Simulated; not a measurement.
# Quasiparticle gap of WSi2N4/WSi2N4 (MoSi2N4 type bilayer), part 2 of 3

Wanted: the fundamental gap of WSi2N4/WSi2N4 (MoSi2N4 type bilayer) with a many-body correction, and what it costs.

PBEsol, then G0W0 on it, plane waves, PAW. Known limits of the many-body steps: not at the basis limit; coarse mesh for a sheet; no spin-orbit coupling.

So far: The starting structure; Relaxation.

### Step 3. Bands along the symmetry lines

The cheap functional maps the bands first; the places of the edges decide which points the dearer methods must see.

This step: DFT, PBEsol, plane waves, PAW; PAW set soft_1.

The cell differs from the one that the last finished run ended in (c 61.400 → 56.600 Å).

input.yaml

```yaml
crystal:
  lattice:
    - [2.8834230409, 0.0, 0.0]
    - [-1.4417115205, 2.4971176033, 0.0]
    - [0.0, 0.0, 56.6]
  atoms:
    - { symbol: W, position: [0.0, 0.0, 0.4140451112] }
    - { symbol: "N", position: [0.3333333333, 0.6666666667, 0.435976302] }
    - { symbol: "N", position: [0.3333333333, 0.6666666667, 0.3920936218] }
    - { symbol: Si, position: [0.3333333333, 0.6666666667, 0.4666023862] }
    - { symbol: Si, position: [0.3333333333, 0.6666666667, 0.3614386527] }
    - { symbol: "N", position: [0.6666666667, 0.3333333333, 0.4754239278] }
    - { symbol: "N", position: [0.6666666667, 0.3333333333, 0.3524704008] }
    - { symbol: W, position: [0.6666666667, 0.3333333333, 0.5859537125] }
    - { symbol: "N", position: [0.0, 0.0, 0.6079062639] }
    - { symbol: "N", position: [0.0, 0.0, 0.5640249847] }
    - { symbol: Si, position: [0.0, 0.0, 0.6385613066] }
    - { symbol: Si, position: [0.0, 0.0, 0.5334027474] }
    - { symbol: "N", position: [0.3333333333, 0.6666666667, 0.6475295992] }
    - { symbol: "N", position: [0.3333333333, 0.6666666667, 0.5245443974] }
  periodic: [true, true, false]
kpoints:
  mp_grid: { grid: [9, 9, 1] }
  band_path:
    path:
      - [0, 0, 0]
      - [0.5, 0, 0]
      - [0.3333333333333, 0.3333333333333, 0]
      - [0, 0, 0]
    npoints: 10
hamiltonian:
  xc: pbesol
  pseudopotentials: { kind: paw, paw: { folder: soft_1 }, xc_functional: pbe }
scf:
  occupations: { method: fermi_dirac, width: 0.02 }
  n_extra_bands: 8
output:
  eigenvalues: true
  forces: true
  stress: true
  write_density: true
  write_potential: true
  elf: true
  volumetric_format: npy
```

Command:

```console
dft run input.yaml --threads 3 --pin off --max-ram 92160MiB --backend cuda --events-out ev --progress --plain --runs-dir out --devices 1 --max-vram 13GiB
```

Numbers of over 12 decimals in the logs are rounded to 6 here.

Log:

```text
[...]
GPUs: using 1 of 1 available (devices: 1).
[...]
GPU FFT provider: cuFFT
GPU libraries: cuBLAS 13.8.2, cuFFT 12.4.0, cuSOLVER 12.3.4
Crystal: 14 atoms, lattice volume = 407.534 Å³
Basis set: ecut = 420 eV, 7965 PW (Γ), exchange–correlation on 40×40×768 points (8 copies of the dense FFT grid, shifted against one another)
Bands: 50, of which v1, the nominal top of the filled ones, is band 42 counted from 1 (41 counted from 0)
Symmetry: 6 space group operations
[...]
k-points: 12 of 81 (time reversal used)
[...]
GPU buffer pool allocated for 153600 grid points (all kernels)
[...]
SCF iter   1: F=—  HF=-26058.045128 eV  |F-HF|=—  |Δ(HF+E_count)|=         —  Δρ=1.03e-1  dr2=4.72e1  ethr=3.10e-3  ⟨swp⟩=14.6  Hψ=4878  notcnv=0
[...]
SCF iter  13: F=-26044.121350 eV  HF=-26044.121350 eV  |F-HF|=6.27e-9  |Δ(HF+E_count)|=   8.15e-9  Δρ=1.45e-6  dr2=9.54e-9  ethr=1.19e-10  ⟨swp⟩=36.2  Hψ=8889  notcnv=0
SCF 1 converged in 13 iterations: F = -26044.121350 eV  dr2 = 9.54e-9
  Residual-converged pass: ⟨swp⟩=1.2  Hψ=654  notcnv=0  max |occ|·‖R‖ = 7.0e-9 eV (tolerance 1.0e-8 eV)  dr2=9.54e-9  dr2_onsite=2.84e-10  max |Δocc| = 0.0e0
[...]
NSCF: frozen V_eff on 31 k-points
WARN: The output density's exchange-correlation potential varies sharply where the density is thin. Do not read a vacuum level from v_tot or v_xc, or from such a field of the output density. On a cell that repeats whose density bears no net charge and no dipole along the vacuum's axis use v_es (v_loc + v_h of the components); under efield.dipole_correction with no amplitude use v_es + v_field, which holds any externa [...]
SCF converged after 13 iterations
Free energy (F): -26044.121350 eV
[...]
Internal energy: -26044.121350 eV  (E = F + TS)
E sigma→0 (E₀):  -26044.121350 eV
Fermi energy:    -4.127017 eV
[...]
--- Forces (eV/Å), atoms counted from 1 ---
  atom   1  W     -0.00000000     0.00000000    -0.03623820
  atom   2  N      0.00000000    -0.00000000     0.00720554
  atom   3  N      0.00000000    -0.00000000    -0.02210578
  atom   4  Si     0.00000000    -0.00000000    -0.00238571
  atom   5  Si     0.00000000    -0.00000000    -0.08671020
  atom   6  N     -0.00000000     0.00000000     0.00388965
  atom   7  N     -0.00000000     0.00000000    -0.03786813
  atom   8  W     -0.00000000    -0.00000000     0.03622488
  atom   9  N      0.00000000    -0.00000000     0.02211038
  atom  10  N      0.00000000    -0.00000000    -0.00710498
  atom  11  Si     0.00000000    -0.00000000     0.08669623
  atom  12  Si     0.00000000    -0.00000000     0.00208302
  atom  13  N     -0.00000000     0.00000000     0.03787253
  atom  14  N     -0.00000000     0.00000000    -0.00366179
  max |Σ_I F_I| component: 7.44e-6 eV/Å
--- 2D stress c σ (N/m, compression-positive) ---
        7.391533       0.000000       0.000000
        0.000000       7.391533       0.000000
        0.000000       0.000000       0.000000
  P = ½ c Tr σ = 7.3915 N/m
--- Band table (eV; the first three rows and the last of 12) ---
  k-point 0: bands = [... 38 lower, -7.9465, -7.4665, -5.2784, -5.0371, -2.3275, -2.3275, -2.1097, -2.1097, ... 4 higher]
  k-point 1: bands = [... 38 lower, -7.8077, -7.4173, -5.5770, -5.3556, -2.5212, -2.3245, -2.2896, -2.1064, ... 4 higher]
  k-point 2: bands = [... 38 lower, -7.9442, -7.5075, -6.4002, -6.1821, -2.3534, -2.2260, -2.1227, -2.0076, ... 4 higher]
  k-point 11: bands = [... 38 lower, -7.8895, -7.6747, -5.6413, -5.4221, -3.2030, -2.9842, -0.5420, -0.3108, ... 4 higher]
  ° read free of the cell's end (the report's vacuum.weakly_bound_levels)
```

Wall time 13 s (1 × NVIDIA H100 80GB HBM3 (shared by 6 runs) with 3 threads of AMD EPYC 7R13 (Zen 3), shared host); peak memory 1.1 GiB; 26 s of CPU time.

Numbers from this step:

* filled bands: 42
* gap: 1.834 eV
* valence top at: Γ
* conduction bottom at: K
* least direct gap: 2.219 eV
* cell height: 56.6 Å
* thickness between outer atoms: 16.70 Å
* ionisation potential (top face): 4.927 eV
* electron affinity (top face): 3.093 eV

The gap is indirect, with the least direct gap 0.38 eV higher.

The electronic bands at the labelled points (eV, zero at the top of the highest nominally filled band):

| point | band 39 | band 40 | band 41 | band 42 | band 43 | band 44 | band 45 | band 46 |
| --- | --- | --- | --- | --- | --- | --- | --- | --- |
| Γ | -2.91 | -2.43 | -0.24 | 0.00 | 2.71 | 2.71 | 2.93 | 2.93 |
| halfway | -2.92 | -2.47 | -1.54 | -1.32 | 2.75 | 2.88 | 2.97 | 3.10 |
| M | -2.42 | -2.28 | -1.58 | -1.36 | 1.87 | 2.12 | 2.39 | 2.65 |
| halfway | -2.67 | -2.46 | -1.12 | -0.90 | 2.81 | 3.03 | 3.24 | 3.51 |
| K | -2.85 | -2.64 | -0.60 | -0.39 | 1.83 | 2.05 | 4.50 | 4.73 |
| halfway | -2.87 | -2.59 | -1.70 | -1.49 | 2.73 | 2.96 | 3.28 | 3.50 |
| Γ | -2.91 | -2.43 | -0.24 | 0.00 | 2.71 | 2.71 | 2.93 | 2.93 |

Electrostatic potential energy in the ca plane at fractional y = 0.000, with atoms of W and N and Si within 0.2 Å of it. With pseudopotentials it is smooth inside the atoms' cores, unlike the true potential.

Ten even steps from '0' (-45 eV) to '9' (0 eV), each cell a mean:
```
68998889999986223153004787200441313799999999
79988788999998521477557777645763126899999999
88987667899998766789887545789987678999999999
88886557899999888899986324789998888999999999
88887567899998877889986434789988778999999999
89987778999998644688777666777875457899999999
78998888999997301165115777412651104899999999
68998889999986136142002787100332722799999999
```
Columns run along c (16.0 Å, from fractional 0.43 to 0.72 of the cell; values clipped at the 3rd and 97th percentile), rows up along a (2.9 Å). Atoms in or near the plane, at fractional coordinates: N at (0.61, 0.00), N at (0.56, 0.00), Si at (0.64, 0.00), Si at (0.53, 0.00).

Valence density in the ca plane at fractional y = 0.000, with atoms of W and N and Si within 0.2 Å of it. It is the smooth field of the valence electrons, not physical close to the nuclei.

Ten steps, logarithmic in the rise over the least value, from '0' (0.0 e/Å³) to '9' (5.6 e/Å³), each cell a mean:
```
00000000000000000001122222235899964222222210
00000000000000000012334322334688754322333321
00000000000000000013455433444555544433455432
00000000000000000013566543455444455443466542
00000000000000000013455543455444455433456532
00000000000000000012344433344577654333344421
00000000000000000001233222235799864322233211
00000000000000000001122211236999974221222110
```
Columns run along c (16.0 Å, from fractional 0.22 to 0.50 of the cell), rows up along a (2.9 Å). Atoms in or near the plane, at fractional coordinates: W at (0.41, 0.00).

### Step 4. The quasiparticle correction

G0W0 replaces the xc potential by the self-energy, built once from these orbitals. Only a window of levels is corrected, while the sums run over the empty bands that the input names. This step takes PAW set soft_1 files.

This step: G0W0 on PBEsol, plane waves, PAW; PAW set soft_1.

input.yaml, as its differences from that of step 3:

```diff
@@ -23,9 +23,2 @@
   mp_grid: { grid: [9, 9, 1] }
-  band_path:
-    path:
-      - [0, 0, 0]
-      - [0.5, 0, 0]
-      - [0.3333333333333, 0.3333333333333, 0]
-      - [0, 0, 0]
-    npoints: 10
 hamiltonian:
@@ -34,11 +27,9 @@
 scf:
-  occupations: { method: fermi_dirac, width: 0.02 }
-  n_extra_bands: 8
-output:
-  eigenvalues: true
-  forces: true
-  stress: true
-  write_density: true
-  write_potential: true
-  elf: true
-  volumetric_format: npy
+  occupations: { method: fixed }
+  convergence: { dr2_threshold: 1.0e-10 }
+gw:
+  n_empty_bands: 601
+  ecut_chi: 75.0
+  qp_bands: [v4, c4]
+  qp_kpoints: band_edges
+  screening: { model: contour_deformation }
```

Log:

```text
GPUs: using 1 of 1 available (devices: 1).
[...]
GPU FFT provider: cuFFT
GPU libraries: cuBLAS 13.8.2, cuFFT 12.4.0, cuSOLVER 12.3.4
Crystal: 14 atoms, lattice volume = 407.534 Å³
Basis set: ecut = 420 eV, 7965 PW (Γ)
Bands: 56, of which v1, the nominal top of the filled ones, is band 42 counted from 1 (41 counted from 0)
Symmetry: 6 space group operations
[...]
k-points: 12 of 81 (time reversal used)
[...]
GPU buffer pool allocated for 153600 grid points (all kernels)
[...]
SCF iter   1: F=—  HF=-26058.041360 eV  |F-HF|=—  |Δ(HF+E_count)|=         —  Δρ=1.03e-1  dr2=4.72e1  ethr=3.10e-3  ⟨swp⟩=7.9  Hψ=4147  notcnv=0  defer=134
[...]
SCF iter  16: F=-26044.121386 eV  HF=-26044.121386 eV  |F-HF|=1.71e-10  |Δ(HF+E_count)|=  1.20e-10  Δρ=9.36e-8  dr2=3.67e-11  ethr=1.00e-12  ⟨swp⟩=25.8  Hψ=5920  notcnv=0
SCF 1 converged in 16 iterations: F = -26044.121386 eV  dr2 = 3.67e-11
[...]
the band table was solved once the SCF had ended and its energy, with any forces and stress, was formed, with the checks that follow a solve (4189 applications of the Hamiltonian). They found nothing against the state; the energy, forces and stress were not computed again (output.eigenvalues in the input reference)
[...]
G₀W₀ screening: q 1/12
[... further progress lines ...]
[...]
SCF converged after 16 iterations
Free energy (F): -26044.121386 eV
[...]
Internal energy: -26044.121386 eV  (E = F + TS)
E sigma→0 (E₀):  -26044.121386 eV
Fermi energy:    -5.036912 eV
[...]
--- Band table (eV; the first three rows and the last of 12) ---
  k-point 0: bands = [... 38 lower, -7.9463, -7.4663, -5.2781, -5.0369, -2.3272, -2.3272, -2.1095 (-2.1095°), -2.1095 (-2.1095°), ... 10 higher]
  k-point 1: bands = [... 38 lower, -7.8075, -7.4171, -5.5767, -5.3554, -2.5209, -2.3242, -2.2894, -2.1062, ... 10 higher]
  k-point 2: bands = [... 38 lower, -7.9440, -7.5073, -6.3999, -6.1819, -2.3531, -2.2257, -2.1225, -2.0074, ... 10 higher]
  k-point 11: bands = [... 38 lower, -7.8892, -7.6744, -5.6410, -5.4219, -3.2027, -2.9840, -0.5417, -0.3105, ... 10 higher]
  ° read free of the cell's end (the report's vacuum.weakly_bound_levels)
--- G₀W₀: contour deformation, 7 samples at zero and on the imaginary axis and 2 off it, 81 q-points, 601 empty bands' worth ---
  eigenvalues of the whole cell's RPA ε∞ on this k-mesh (on a slab, of 1 + 4πα/V) = 1.2689, 3.5334, 3.5334; static W/v taken at q = 0 is 0.415094
  gw.qp_kpoints: band_edges: 8 of 12 stored k-points solved, in 1 pass; an edge of the gap read off the rows below is read off those points alone
    valence top: of the k-points left out ik 8 came nearest to being solved in a further pass, in band 42 (counted from 1, as in the quasiparticle table): it holds the edge there only if its correction is more favourable than any solved in that band by at least 1.078 eV; those differ by 0.211 eV
    conduction bottom: of the k-points left out ik 8 came nearest to being solved in a further pass, in band 43 (counted from 1, as in the quasiparticle table): it holds the edge there only if its correction is more favourable than any solved in that band by at least 0.736 eV; those differ by 0.134 eV
    ik  band        ε_KS         Σx   Σc(E_QP)       V_xc       Z   E_QP_lin       E_QP  E_QP is
     0    39     -7.9463   -22.2753     3.0836   -19.1060  0.7633    -8.0321    -8.0320  root
     0    40     -7.4663   -21.6433     3.5025   -17.7551  0.7720    -7.8542    -7.8520  root
     0    41     -5.2781   -20.6842     1.0727   -19.6504  0.7814    -5.2393    -5.2393  root
     0    42     -5.0369   -20.7527     1.0999   -19.6966  0.7816    -4.9932    -4.9931  root
     0    43     -2.3272   -15.1937    -3.7998   -19.9899  0.7750    -1.3151    -1.3309  root
     0    44     -2.3272   -15.1937    -3.7998   -19.9899  0.7750    -1.3151    -1.3309  root
     0    45     -2.1095   -15.1911    -3.7985   -19.9876  0.7750    -1.0959    -1.1117  root
     0    46     -2.1095   -15.1911    -3.7985   -19.9876  0.7750    -1.0959    -1.1117  root
     1    39     -7.8075   -21.9100     3.4646   -18.1561  0.7690    -8.0980    -8.0968  root
     1    40     -7.4171   -21.8553     3.5182   -17.9853  0.7724    -7.7708    -7.7689  root
     1    41     -5.5767   -20.7849     1.3016   -19.4910  0.7791    -5.5690    -5.5690  root
     1    42     -5.3554   -20.7890     1.3050   -19.4933  0.7792    -5.3461    -5.3461  root
     1    43     -2.5209   -14.2315    -3.8210   -19.0089  0.7837    -1.5511    -1.5645  root
     1    44     -2.3242   -15.3134    -3.8422   -20.1461  0.7755    -1.3183    -1.3339  root
     1    45     -2.2894   -14.2950    -3.8165   -19.0748  0.7831    -1.3123    -1.3261  root
     1    46     -2.1062   -15.3117    -3.8410   -20.1446  0.7755    -1.0988    -1.1144  root
     2    39     -7.9440   -21.5502     3.5451   -17.6060  0.7681    -8.3456    -8.3430  root
     2    40     -7.5073   -21.7507     3.5171   -17.8425  0.7710    -7.9008    -7.8984  root
     2    41     -6.3999   -20.3856     1.5685   -18.7563  0.7740    -6.4607    -6.4607  root
     2    42     -6.1819   -20.3851     1.5685   -18.7570  0.7740    -6.2415    -6.2415  root
     2    43     -2.3531   -14.2726    -3.9075   -19.1277  0.7830    -1.3916    -1.4055  root
     2    44     -2.2257   -15.6417    -4.0285   -20.6499  0.7762    -1.2305    -1.2461  root
     2    45     -2.1225   -14.3052    -3.9042   -19.1638  0.7825    -1.1538    -1.1681  root
     2    46     -2.0074   -15.6408    -4.0273   -20.6493  0.7762    -1.0106    -1.0263  root
     3    39     -7.8713   -21.3126     3.5296   -17.2998  0.7673    -8.3583    -8.3544  root
     3    40     -7.4522   -21.5802     3.4981   -17.6406  0.7705    -7.8968    -7.8937  root
     3    41     -6.7809   -20.1367     1.7941   -18.2086  0.7736    -6.9151    -6.9148  root
     3    42     -6.5517   -20.2019     1.8169   -18.2516  0.7738    -6.6853    -6.6851  root
     3    43     -2.2966    -9.1517    -4.3604   -14.4603  0.8053    -1.3357    -1.3484  root
     3    44     -2.1985   -11.8146    -4.2246   -17.0013  0.7913    -1.2218    -1.2365  root
     3    45     -2.0584    -9.2084    -4.3532   -14.5281  0.8046    -1.0785    -1.0919  root
     3    46     -1.9631   -11.9623    -4.2331   -17.1605  0.7909    -0.9832    -0.9981  root
     4    39     -7.5038   -22.0957     3.3649   -18.5952  0.7651    -7.6397    -7.6394  root
     4    40     -7.3357   -21.6041     3.5710   -17.5490  0.7705    -7.8232    -7.8197  root
     4    41     -6.6476   -20.0759     1.7956   -18.1321  0.7781    -6.7961    -6.7958  root
     4    42     -6.4272   -20.1017     1.8018   -18.1530  0.7781    -6.5744    -6.5741  root
     4    43     -3.0594    -8.3611    -4.2166   -13.4624  0.8120    -2.1648    -2.1748  root
     4    44     -2.8080    -8.4498    -4.2141   -13.5646  0.8113    -1.8970    -1.9074  root
     4    45     -2.5485    -8.2970    -4.3163   -13.5783  0.8085    -1.5707    -1.5835  root
     4    46     -2.2963    -8.3967    -4.3320   -13.7030  0.8082    -1.3089    -1.3220  root
[...]
10    43     -2.5446   -16.9340    -3.6911   -21.5329  0.7766    -1.6243    -1.6368  root
    10    44     -2.3254   -16.9346    -3.6891   -21.5329  0.7766    -1.4036    -1.4161  root
    10    45     -1.0507    -9.2683    -4.6419   -14.8984  0.7930    -0.0443    -0.0625  root
    10    46     -0.9215    -9.8476    -4.6544   -15.5281  0.7882     0.1270     0.1046  root
    11    39     -7.8892   -21.1766     3.4080   -17.1797  0.7681    -8.4838    -8.4781  root
    11    40     -7.6744   -21.1807     3.4126   -17.1758  0.7681    -8.2726    -8.2667  root
    11    41     -5.6410   -20.7257     1.1147   -19.6742  0.7820    -5.5779    -5.5778  root
    11    42     -5.4219   -20.7273     1.1162   -19.6753  0.7820    -5.3577    -5.3577  root
    11    43     -3.2027   -16.7197    -3.3244   -20.9064  0.7833    -2.3314    -2.3404  root
    11    44     -2.9840   -16.7128    -3.3228   -20.8991  0.7834    -2.1114    -2.1205  root
    11    45     -0.5417   -13.9858    -4.9318   -19.8736  0.7666     0.4365     0.4144  root
    11    46     -0.3105    -8.2723    -4.8237   -14.1387  0.7847     0.7522     0.7321  root
```

Run time: 3.8 min. Hardware: 1 × NVIDIA H100 80GB HBM3 (shared by 6 runs) with 3 threads; peak memory 3.2 GiB; 6.5 min of CPU time.

Numbers from this step:

* bands summed: 643
* plane waves in the screening matrix: 559
* q-points in the mesh: 81
* G0W0 gap on the mesh: 2.653 eV
* k of the valence top: 0, 0, 0
* k of the conduction bottom: 0.3333, 0.3333, 0
* starting gap on the mesh: 1.834 eV
* Z at the valence top: 0.7816
* Z at the conduction bottom: 0.7833
* least direct G0W0 gap on the computed points: 3.017 eV

The gap on the mesh goes from 1.83 eV to 2.65 eV, a correction of +0.82 eV. Between the two edge states, bare exchange in place of the xc potential would open the gap by 5.24 eV, and correlation takes back 4.42 eV.

Limits: finite bands, cutoff and mesh; coarse mesh for a sheet; no spin-orbit coupling. v1 is the top filled band, c1 the lowest empty one. The levels before and after the correction (eV, zero at the valence-band top of each column):

|  | conduction bottom | valence top |
| --- | --- | --- |
| Kohn-Sham | 1.83 | 0.00 |
| G0W0 | 2.65 | 0.00 |

|  | level | occupation | energy (eV) |
| --- | --- | --- | --- |
| Kohn-Sham | Γ v3 | 2 | -2.429 |
| Kohn-Sham | Γ v2 | 2 | -0.241 |
| Kohn-Sham | Γ v1 | 2 | 0.000 |
| Kohn-Sham | Γ c1-c2 | 0 | 2.710 |
| Kohn-Sham | Γ c3 | 0 | 2.927 |
| Kohn-Sham | (0.333 0.333 0) v3 | 2 | -2.638 |
| Kohn-Sham | (0.333 0.333 0) v2 | 2 | -0.604 |
| Kohn-Sham | (0.333 0.333 0) v1 | 2 | -0.385 |
| Kohn-Sham | (0.333 0.333 0) c1 | 0 | 1.834 |
| Kohn-Sham | (0.333 0.333 0) c2 | 0 | 2.053 |
| Kohn-Sham | (0.333 0.333 0) c3 | 0 | 4.495 |
| G0W0 | Γ v3 | 2 | -2.859 |
| G0W0 | Γ v2 | 2 | -0.246 |
| G0W0 | Γ v1 | 2 | 0.000 |
| G0W0 | Γ c1-c2 | 0 | 3.662 |
| G0W0 | Γ c3 | 0 | 3.881 |
| G0W0 | (0.333 0.333 0) v3 | 2 | -3.274 |
| G0W0 | (0.333 0.333 0) v2 | 2 | -0.585 |
| G0W0 | (0.333 0.333 0) v1 | 2 | -0.365 |
| G0W0 | (0.333 0.333 0) c1 | 0 | 2.653 |
| G0W0 | (0.333 0.333 0) c2 | 0 | 2.873 |
| G0W0 | (0.333 0.333 0) c3 | 0 | 5.407 |

The parts of the quasiparticle energy at the two band edges (eV; QP = start + Σx + Σc − Vxc):

| run | edge | start | Σx | Σc | Vxc | Z | QP |
| --- | --- | --- | --- | --- | --- | --- | --- |
| G0W0 | valence top | -5.04 | -20.75 | 1.10 | -19.70 | 0.78 | -4.99 |
| G0W0 | conduction bottom | -3.20 | -16.72 | -3.32 | -20.91 | 0.78 | -2.34 |

(Part 2 of 3 ends here.)

[Paths, hosts, dates, memory and timing lines, banners, echoed tables and standing remarks are left out of the program output.]

[Logs are printed without paths, hosts, clocks, repeated set-up lines and the standing remarks that a program may print on its own settings, such as how far it seeks lower states.]

[Runs of the session that timed out or met a known fault of the program may be left out.]

[Cells called generated may have been cut or substituted from an entry of the Crystallography Open Database or the Materials Project.]

[Hosts, paths, dates, database ids (printed as entryN), source tags and the programs' standing remarks are cut or masked in the printed files.]
